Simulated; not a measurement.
# How many bands does the GW gap of Zr2CO2/Zr2CO2 (MXene bilayer) need?

Aim: see how the G0W0 gap of Zr2CO2/Zr2CO2 (MXene bilayer) on LDA moves with empty bands and screening cutoff, and what each rung costs.

Method: G0W0 on LDA, plane waves, PAW; PAW set soft_1.

### Step 1. The structure

The cell holds 10 atoms: 2 C, 4 Zr and 4 O. Its edges and angles: a = 3.267 Å, b = 3.267 Å, c = 45.800 Å, α = 90.0°, β = 90.0°, γ = 120.0°. Regions: layer 1 (Zr2CO2), 5 atoms (1 C, 2 Zr and 2 O); layer 2 (Zr2CO2), 5 atoms (1 C, 2 Zr and 2 O). Vacuum lies along c.

The structure was relaxed with LDA. The runs that relaxed it are not among those shown. The Coulomb interaction is cut off across the vacuum.

### Step 2. 157 empty bands, screening to 30 eV

G0W0 replaces the xc potential by the self-energy, built once from these orbitals. Only a window of levels is corrected, while the sums run over the empty bands that the input names. This step takes PAW set soft_1 files.

Contents of input.yaml:

```yaml
crystal:
  lattice:
    - [3.2672560188, 0.0, 0.0]
    - [-1.6336280094, 2.829526713, 0.0]
    - [0.0, 0.0, 45.8]
  atoms:
    - { symbol: C, position: [0.0, 0.0, 0.4262476464] }
    - { symbol: Zr, position: [0.3333333333, 0.6666666667, 0.4563849688] }
    - { symbol: Zr, position: [0.6666666667, 0.3333333333, 0.3961306822] }
    - { symbol: O, position: [0.6666666667, 0.3333333333, 0.4758187753] }
    - { symbol: O, position: [0.3333333333, 0.6666666667, 0.3765938107] }
    - { symbol: C, position: [0.3333333333, 0.6666666667, 0.5737517039] }
    - { symbol: Zr, position: [0.0, 0.0, 0.60387418] }
    - { symbol: Zr, position: [0.6666666667, 0.3333333333, 0.5436049755] }
    - { symbol: O, position: [0.6666666667, 0.3333333333, 0.6234061893] }
    - { symbol: O, position: [0.0, 0.0, 0.5243545315] }
  periodic: [true, true, false]
kpoints:
  mp_grid: { grid: [6, 6, 1] }
hamiltonian:
  xc: lda
  pseudopotentials: { kind: paw, paw: { folder: soft_1 }, xc_functional: pbe }
scf:
  occupations: { method: fixed }
gw:
  n_empty_bands: 157
  ecut_chi: 30
  qp_bands: [v3, c3]
  qp_kpoints: band_edges
  screening: { model: contour_deformation }
```

Run with:

```console
> dft run input.yaml --threads 8 --pin off --max-ram 17510MiB --backend cpu --events-out ev --progress --plain --runs-dir out
```

Numbers of over 12 decimals in the logs are rounded to 6 here.

What it wrote:

```text
Engine: dft, aarch64-unknown-linux-gnu
Pseudopotentials: kind: paw
Pseudopotential: C, paw, valence charge 4, recommended cutoff 420 eV (normal), soft_1/C.paw
Pseudopotential: Zr, paw, valence charge 12, recommended cutoff 420 eV (normal), soft_1/Zr.paw
Pseudopotential: O, paw, valence charge 6, recommended cutoff 420 eV (normal), soft_1/O.paw
Functional definition: SPW92
  exchange = slater_x
  correlation = pw_c
Crystal: 10 atoms, lattice volume = 423.411 Å³
Basis set: ecut = 420 eV, 8433 PW (Γ)
Bands: 50, of which v1, the nominal top of the filled ones, is band 40 counted from 1 (39 counted from 0)
Symmetry: 6 space group operations
Space group: P3m1 (ITA 156), of the structure as read, at distance tolerance 7.5e-5 Å
k-points: 7 of 36 (time reversal used)
Non-local potential: C, projectors of the file, l = 0: 2, l = 1: 2, l = 2: 1
Non-local potential: Zr, projectors of the file, l = 0: 3, l = 1: 2, l = 2: 2, l = 3: 1
Non-local potential: O, projectors of the file, l = 0: 2, l = 1: 2, l = 2: 1
PAW form: soft (Blöchl's): semilocal exchange-correlation on the pseudo side does not see the compensation charge
PAW frozen core: C, regenerated for the run's functional, and the local potential with it (the file was generated under x = pbe(κ = 0.804, μ = 0.219515), c = pbe(β = 0.066725))
PAW frozen core: Zr, regenerated for the run's functional, and the local potential with it (the file was generated under x = pbe(κ = 0.804, μ = 0.219515), c = pbe(β = 0.066725))
PAW frozen core: O, regenerated for the run's functional, and the local potential with it (the file was generated under x = pbe(κ = 0.804, μ = 0.219515), c = pbe(β = 0.066725))
PAW one-centre angular grid: C, 110 points (default); XC on 64 Gauss nodes
PAW one-centre angular grid: Zr, 590 points (default); XC on 64 Gauss nodes
PAW one-centre angular grid: O, 110 points (default); XC on 64 Gauss nodes
Initial density: superposition of atomic densities (neutral atoms: chi_scale 0, normalization atom)
Initial wavefunctions: pseudopotential atomic-orbital guess
Functional: x = slater, c = lda
SCF iter   1: F=—  HF=-19042.040425 eV  |F-HF|=—  |Δ(HF+E_count)|=         —  Δρ=9.16e-2  dr2=4.60e1  ethr=3.10e-3  ⟨swp⟩=7.1  Hψ=1878  notcnv=0  defer=54
preconditioner: auto → Resta (q_TF=auto, 2.067 Å⁻¹)  ε∞=1.8  [insulator: Δε(μ)=3.054 eV  Ē_g=17.403 eV  n_scr=30 (ndim 8)  ℏωp=15.3 eV  f_vac=0.679  ε∞_Penn≈1.8  vacuum switching on, ρ_ref=2.2e-2 e/Å³]
SCF iter   2: F=—  HF=-19032.092350 eV  |F-HF|=—  |Δ(HF+E_count)|=    9.95e0  Δρ=5.54e-2  dr2=1.01e1  ethr=3.10e-3  ⟨swp⟩=5.0  Hψ=1159  notcnv=0  defer=56
SCF iter   3: F=—  HF=-19029.801626 eV  |F-HF|=—  |Δ(HF+E_count)|=    2.29e0  Δρ=1.38e-2  dr2=6.63e-1  ethr=3.10e-3  ⟨swp⟩=3.1  Hψ=807  notcnv=0  defer=46
SCF iter   4: F=—  HF=-19029.747477 eV  |F-HF|=—  |Δ(HF+E_count)|=   5.41e-2  Δρ=1.05e-2  dr2=6.48e-1  ethr=8.29e-4  ⟨swp⟩=3.1  Hψ=665  notcnv=0  defer=56
SCF iter   5: F=—  HF=-19029.642449 eV  |F-HF|=—  |Δ(HF+E_count)|=   1.05e-1  Δρ=2.17e-3  dr2=3.79e-2  ethr=8.09e-4  ⟨swp⟩=3.1  Hψ=604  notcnv=0  defer=56
SCF iter   6: F=—  HF=-19029.643322 eV  |F-HF|=—  |Δ(HF+E_count)|=   8.72e-4  Δρ=1.27e-3  dr2=3.43e-2  ethr=4.74e-5  ⟨swp⟩=4.1  Hψ=686  notcnv=0  defer=56
SCF iter   7: F=—  HF=-19029.640025 eV  |F-HF|=—  |Δ(HF+E_count)|=   3.30e-3  Δρ=6.56e-4  dr2=1.93e-3  ethr=4.28e-5  ⟨swp⟩=2.3  Hψ=456  notcnv=0  defer=56
SCF iter   8: F=—  HF=-19029.640152 eV  |F-HF|=—  |Δ(HF+E_count)|=   1.27e-4  Δρ=3.46e-4  dr2=5.47e-4  ethr=2.41e-6  ⟨swp⟩=3.1  Hψ=683  notcnv=0  defer=56
SCF iter   9: F=—  HF=-19029.640091 eV  |F-HF|=—  |Δ(HF+E_count)|=   6.18e-5  Δρ=1.70e-4  dr2=1.56e-4  ethr=6.83e-7  ⟨swp⟩=2.7  Hψ=570  notcnv=0  defer=56
SCF iter  10: F=—  HF=-19029.640068 eV  |F-HF|=—  |Δ(HF+E_count)|=   2.23e-5  Δρ=5.76e-5  dr2=4.87e-5  ethr=1.95e-7  ⟨swp⟩=2.9  Hψ=588  notcnv=0  defer=54
SCF iter  11: F=—  HF=-19029.640065 eV  |F-HF|=—  |Δ(HF+E_count)|=   3.68e-6  Δρ=3.44e-5  dr2=9.50e-6  ethr=6.09e-8  ⟨swp⟩=3.1  Hψ=570  notcnv=0  defer=50
SCF iter  12: F=—  HF=-19029.640064 eV  |F-HF|=—  |Δ(HF+E_count)|=   7.83e-7  Δρ=1.85e-5  dr2=1.34e-6  ethr=1.19e-8  ⟨swp⟩=3.0  Hψ=569  notcnv=0  defer=50
SCF iter  13: F=—  HF=-19029.640064 eV  |F-HF|=—  |Δ(HF+E_count)|=   1.10e-7  Δρ=8.44e-6  dr2=2.13e-7  ethr=1.68e-9  ⟨swp⟩=3.3  Hψ=689  notcnv=0  defer=50
SCF iter  14: F=-19029.640064 eV  HF=-19029.640064 eV  |F-HF|=6.01e-9  |Δ(HF+E_count)|=   1.04e-8  Δρ=2.87e-6  dr2=2.12e-8  ethr=1.25e-10  ⟨swp⟩=20.6  Hψ=1876  notcnv=0
SCF 1 converged in 14 iterations: F = -19029.640064 eV  dr2 = 2.12e-8
  greatest PAW one-centre occupation: 0.994 electrons in one spin orbital (limit 2), on the Zr atom at site 7 (counted from 0), in its partial waves of l = 0
NSCF: frozen V_eff on 7 k-points
G₀W₀ screening: q 1/7
[... further progress lines ...]
SCF converged after 14 iterations
Free energy (F): -19029.640064 eV
Harris-Foulkes:  -19029.640064 eV  (|F-HF|=6.01e-9)
Internal energy: -19029.640064 eV  (E = F + TS)
E sigma→0 (E₀):  -19029.640064 eV
Fermi energy:    -5.294898 eV
--- Per-component energies (eV) ---
  E_band       = -1779.738586
  E_kinetic    = 2118.305274
  E_local      = -447798.232270  (includes V_loc(G=0)·N_el)
  E_nonlocal   = 572.585949
  E_hartree    = 222562.160054
  E_xc         = -996.169843
  E_vxc        = -1216.429225  (∫ρ·V_xc dr)
  E_paw        = -12224.401731  (= ΣΔE_a)
  E_vpaw       = -580.311075  (= ΣTr[D̂ρ^β])
  E_aug_tail   = 0.003101  (compensation charges beyond the density's cutoff)
  E_ewald      = 216734.114450
  E_core_change = 1.994952  (= ΣΔE_core)
  E_smearing   = -0.000000  (= −TS)
  E_closure    = 0.000000  (closes the sum)
  Σ components = -19029.640064   (vs F -19029.640064, Δ=0.00e0)
--- Band table (eV; the first three rows and the last of 7) ---
  k-point 0: bands = [... 36 lower, -5.7430, -5.7430, -5.2949, -5.2949, -3.9345, -3.9345, -3.4974, -3.4974, ... 6 higher]
  k-point 1: bands = [... 36 lower, -6.6294, -6.4768, -6.2109, -6.0321, -4.2520, -3.8051, -3.0305, -2.9119, ... 6 higher]
  k-point 2: bands = [... 36 lower, -7.0749, -6.8769, -6.6449, -6.4363, -4.6408, -4.1597, -2.4572, -2.1819, ... 6 higher]
  k-point 6: bands = [... 36 lower, -8.0276, -7.6320, -7.5911, -7.5720, -3.6485, -3.2566, -2.7296, -2.7063, ... 6 higher]
--- G₀W₀: contour deformation, 7 samples at zero and on the imaginary axis and 2 off it, 36 q-points, 157 empty bands' worth ---
  eigenvalues of the whole cell's RPA ε∞ on this k-mesh (on a slab, of 1 + 4πα/V) = 1.2365, 5.0631, 5.0631; static W/v taken at q = 0 is 0.354530
  bands read: the sum over 197 bands ends inside a degenerate multiplet in 1 slot, whose members it reads at an even weight; the widest, k=0: bands 197 to 198 (counted from 1) at 1/2 each
  gw.qp_kpoints: band_edges: 5 of 7 stored k-points solved, in 1 pass; an edge of the gap read off the rows below is read off those points alone
    valence top: of the k-points left out ik 4 came nearest to being solved in a further pass, in band 40 (counted from 1, as in the quasiparticle table): it holds the edge there only if its correction is more favourable than any solved in that band by at least 1.125 eV; those differ by 0.330 eV
    conduction bottom: of the k-points left out ik 4 came nearest to being solved in a further pass, in band 41 (counted from 1, as in the quasiparticle table): it holds the edge there only if its correction is more favourable than any solved in that band by at least 0.692 eV; those differ by 0.303 eV
  `?` marks the rows in doubt; gw_qp.tsv's column doubts and the gw_qp event give each row's grounds
    ik  band        ε_KS         Σx   Σc(E_QP)       V_xc       Z   E_QP_lin       E_QP  E_QP is
     0    38     -5.7430   -18.7260     2.2117   -17.1141  0.7485    -5.1507    -5.1432  root
     0    39     -5.2949   -18.7116     2.2120   -17.1070  0.7487    -4.6952    -4.6875  root
     0    40     -5.2949   -18.7116     2.2120   -17.1070  0.7487    -4.6952    -4.6875  root
     0    41     -3.9345   -11.0884    -4.4858   -17.0540  0.7547    -2.3341    -2.4547  root ?
     0    42     -3.9345   -11.0884    -4.4858   -17.0540  0.7547    -2.3341    -2.4547  root ?
     0    43     -3.4974   -11.1034    -4.4744   -17.0652  0.7555    -1.8869    -2.0099  root ?
     1    38     -6.4768   -17.9007     2.0117   -16.4951  0.7440    -5.8790    -5.8706  root
     1    39     -6.2109   -20.0994     3.0028   -17.4472  0.7391    -5.8637    -5.8603  root
     1    40     -6.0321   -17.8931     2.0125   -16.4939  0.7443    -5.4275    -5.4188  root
     1    41     -4.2520   -11.3283    -4.0486   -16.7145  0.7573    -2.8278    -2.9145  root
     1    42     -3.8051   -11.3126    -4.0522   -16.7101  0.7569    -2.3731    -2.4599  root
     1    43     -3.0305   -11.5447    -4.6844   -17.7150  0.7398    -1.4079    -1.5445  root ?
     2    38     -6.8769   -18.2769     2.3721   -16.4544  0.7382    -6.3356    -6.3274  root
     2    39     -6.6449   -19.5909     2.9337   -17.0609  0.7357    -6.2455    -6.2412  root
     2    40     -6.4363   -18.2632     2.3753   -16.4431  0.7397    -5.8886    -5.8812  root
     2    41     -4.6408   -12.2798    -3.4751   -16.9760  0.7567    -3.3574    -3.4197  root
     2    42     -4.1597   -12.3149    -3.4898   -17.0393  0.7568    -2.8592    -2.9251  root
     2    43     -2.4572   -10.7668    -5.0471   -17.3026  0.7298    -0.8741    -0.9685  root
     3    38     -6.7842   -18.9115     2.5901   -16.8279  0.7398    -6.2840    -6.2777  root
     3    39     -6.6514   -19.9269     3.0875   -17.2189  0.7347    -6.2759    -6.2719  root
     3    40     -6.3439   -18.8976     2.5942   -16.8154  0.7400    -5.8384    -5.8319  root
     3    41     -4.8245   -12.5327    -3.2984   -17.0082  0.7573    -3.5940    -3.6473  root
     3    42     -4.3263   -12.5801    -3.3219   -17.0939  0.7568    -3.0769    -3.1344  root
     3    43     -2.5748   -10.8279    -5.0515   -17.3526  0.7300    -1.0103    -1.1017  root
     6    38     -7.6320   -18.2478     2.9647   -15.7459  0.7182    -7.1768    -7.1691  root
     6    39     -7.5911   -20.6946     3.4706   -17.4875  0.7159    -7.3292    -7.3275  root
     6    40     -7.5720   -20.7871     3.4875   -17.5832  0.7189    -7.2905    -7.2883  root
     6    41     -3.6485   -11.4734    -4.5661   -17.4842  0.7498    -2.0826    -2.2039  root ?
     6    42     -3.2566   -11.4847    -4.5143   -17.4474  0.7501    -1.6957    -1.8082  root ?
     6    43     -2.7296   -10.3493    -5.0471   -16.8666  0.7401    -1.1381    -1.2593  root ?
```

Elapsed: 46 s, on 8 threads of Arm Neoverse V2, shared host; peak memory 3.2 GiB.

In the SCF lines HF is the Harris–Foulkes energy and dr2 the Hartree energy of the density residual, in eV; the loop may stop once dr2 is under the threshold and the program's other checks hold. Hψ counts applications of the Hamiltonian.

Numbers from this step:

```yaml
bands_summed: 197
plane_waves_in_the_screening_matrix: 191
q_points_in_the_mesh: 36
g0w0_gap_on_the_mesh: 1.040 eV
k_of_the_valence_top: 0, 0, 0
k_of_the_conduction_bottom: 0, -0.5, 0
starting_gap_on_the_mesh: 0.4704 eV
z_at_the_valence_top: 0.7487
z_at_the_conduction_bottom: 0.7573
least_direct_g0w0_gap_on_the_computed_points: 2.185 eV
```

The gap on the mesh goes from 0.47 eV to 1.04 eV, a correction of +0.57 eV. Between the two edge states, bare exchange in place of the xc potential would open the gap by 6.08 eV, and correlation takes back 5.51 eV.

### Step 3. 392 empty bands, screening to 55 eV

Another rung: the empty bands reach about as high as the screening cutoff, so the two stay in balance.

Edit input.yaml of step 2 so:

```diff
@@ -24,5 +24,6 @@
   occupations: { method: fixed }
+  convergence: { dr2_threshold: 1.0e-10 }
 gw:
-  n_empty_bands: 157
-  ecut_chi: 30
+  n_empty_bands: 392
+  ecut_chi: 55.0
   qp_bands: [v3, c3]
```

What it wrote:

```text
[...]
Crystal: 10 atoms, lattice volume = 423.411 Å³
Basis set: ecut = 420 eV, 8433 PW (Γ)
Bands: 50, of which v1, the nominal top of the filled ones, is band 40 counted from 1 (39 counted from 0)
[... 1 set-up line as in the run before ...]
[...]
k-points: 7 of 36 (time reversal used)
[...]
SCF iter   1: F=—  HF=-19042.040425 eV  |F-HF|=—  |Δ(HF+E_count)|=         —  Δρ=9.16e-2  dr2=4.60e1  ethr=3.10e-3  ⟨swp⟩=7.1  Hψ=1878  notcnv=0  defer=54
[...]
SCF iter  18: F=-19029.640064 eV  HF=-19029.640064 eV  |F-HF|=4.91e-10  |Δ(HF+E_count)|=  2.04e-10  Δρ=8.86e-8  dr2=2.22e-11  ethr=1.00e-12  ⟨swp⟩=20.9  Hψ=1884  notcnv=0
SCF 1 converged in 18 iterations: F = -19029.640064 eV  dr2 = 2.22e-11
[...]
NSCF: frozen V_eff on 7 k-points
G₀W₀ screening: q 1/7
[... further progress lines ...]
SCF converged after 18 iterations
Free energy (F): -19029.640064 eV
[...]
Internal energy: -19029.640064 eV  (E = F + TS)
E sigma→0 (E₀):  -19029.640064 eV
Fermi energy:    -5.294950 eV
[...]
--- Band table (eV; the first three rows and the last of 7) ---
  k-point 0: bands = [... 36 lower, -5.7430, -5.7430, -5.2950, -5.2950, -3.9345, -3.9345, -3.4974, -3.4974, ... 6 higher]
  k-point 1: bands = [... 36 lower, -6.6295, -6.4768, -6.2110, -6.0322, -4.2520, -3.8052, -3.0305, -2.9119, ... 6 higher]
  k-point 2: bands = [... 36 lower, -7.0750, -6.8770, -6.6450, -6.4364, -4.6409, -4.1597, -2.4573, -2.1819, ... 6 higher]
  k-point 6: bands = [... 36 lower, -8.0276, -7.6321, -7.5911, -7.5720, -3.6486, -3.2566, -2.7296, -2.7064, ... 6 higher]
[...]
0    38     -5.7430   -18.7260     1.9494   -17.1141  0.7371    -5.4080    -5.4055  root
     0    39     -5.2950   -18.7116     1.9457   -17.1070  0.7374    -4.9564    -4.9538  root
     0    40     -5.2950   -18.7116     1.9457   -17.1070  0.7374    -4.9564    -4.9538  root
     0    41     -3.9345   -11.0884    -4.7951   -17.0540  0.7483    -2.7036    -2.7640  root
     0    42     -3.9345   -11.0884    -4.7951   -17.0540  0.7483    -2.7036    -2.7640  root
     0    43     -3.4974   -11.1034    -4.7860   -17.0653  0.7489    -2.2603    -2.3215  root
     1    38     -6.4768   -17.9007     1.7142   -16.4951  0.7343    -6.1705    -6.1682  root
     1    39     -6.2110   -20.0994     2.8316   -17.4472  0.7279    -6.0325    -6.0316  root
[...]
6    40     -7.5720   -20.7871     3.3382   -17.5833  0.7079    -7.4382    -7.4377  root
     6    41     -3.6486   -11.4734    -4.8130   -17.4842  0.7419    -2.3814    -2.4508  root
     6    42     -3.2566   -11.4848    -4.7626   -17.4474  0.7428    -1.9891    -2.0565  root
     6    43     -2.7296   -10.3493    -5.3622   -16.8666  0.7336    -1.5080    -1.5744  root
```

It took 3.2 min on 8 threads; peak memory 7.8 GiB.

Numbers from this step:

* bands summed: 432
* plane waves in the screening matrix: 325
* q-points in the mesh: 36
* G0W0 gap on the mesh: 1.125 eV
* k of the valence top: 0, 0, 0
* k of the conduction bottom: 0, -0.5, 0
* starting gap on the mesh: 0.4705 eV
* Z at the valence top: 0.7374
* Z at the conduction bottom: 0.7485
* least direct G0W0 gap on the computed points: 2.190 eV

Against the run with 6×6×1 mesh, 157 empty bands, screening to 30 eV, PAW set soft_1 files, the gap moves by +0.09 eV.

### Step 4. The runs together

Times are wall times on 8 threads of Arm Neoverse V2, shared host, good to a factor of about two.

| mesh | files | frequency | bands summed | cutoff (eV) | start (eV) | G0W0 (eV) | time | host memory (GiB) |
| --- | --- | --- | --- | --- | --- | --- | --- | --- |
| 6×6×1 | PAW set soft_1 | contour deformation | 197 | 30 | 0.470 | 1.040 | 46 s | 3.2 |
| 6×6×1 | PAW set soft_1 | contour deformation | 432 | 55 | 0.470 | 1.125 | 3.2 min | 7.8 |

How the two edges are built up, in eV (the quasiparticle level is the starting level plus Σx plus Σc less Vxc):

| run | edge | start | Σx | Σc | Vxc | Z | QP |
| --- | --- | --- | --- | --- | --- | --- | --- |
| 197 bands | valence top | -5.29 | -18.71 | 2.21 | -17.11 | 0.75 | -4.69 |
| 197 bands | conduction bottom | -4.82 | -12.53 | -3.30 | -17.01 | 0.76 | -3.65 |
| 432 bands | valence top | -5.29 | -18.71 | 1.95 | -17.11 | 0.74 | -4.95 |
| 432 bands | conduction bottom | -4.82 | -12.53 | -3.48 | -17.01 | 0.75 | -3.83 |

### Step 5. Results

| Quantity | Value |
| --- | --- |
| 197 bands, 30 eV | 1.040 eV |
| 432 bands, 55 eV | 1.125 eV |
| estimated limit in bands and cutoff | 1.20 eV |
| mesh and start | 6×6×1, LDA |

**Reading.** A line in one over the bands through the two rungs gives 1.20 eV, +0.07 eV from the top rung; with two points alone it is an unchecked estimate. The rungs stand 0.16 eV (197 bands) and 0.07 eV (432 bands) from it. From 197 to 432 bands the gap moves by +0.09 eV while the time grows 4.1-fold. Σc changes by −0.27 eV at the valence top and −0.18 eV at the conduction bottom, so the levels themselves move more than the gap between them. The mesh in the plane is coarse for a sheet; gap and any exciton binding can still move on denser ones. The many-body steps are scalar-relativistic: spin-orbit coupling is not in them.

[Paths, hosts, dates, memory and timing lines, banners, echoed tables and standing remarks are left out of the program output.]

[Logs are printed without paths, hosts, clocks, repeated set-up lines and the standing remarks that a program may print on its own settings, such as how far it seeks lower states.]

[Runs of the session that timed out or met a known fault of the program may be left out.]

[Cells called generated may have been cut or substituted from an entry of the Crystallography Open Database or the Materials Project.]

[Hosts, paths, dates, database ids (printed as entryN), source tags and the programs' standing remarks are cut or masked in the printed files.]
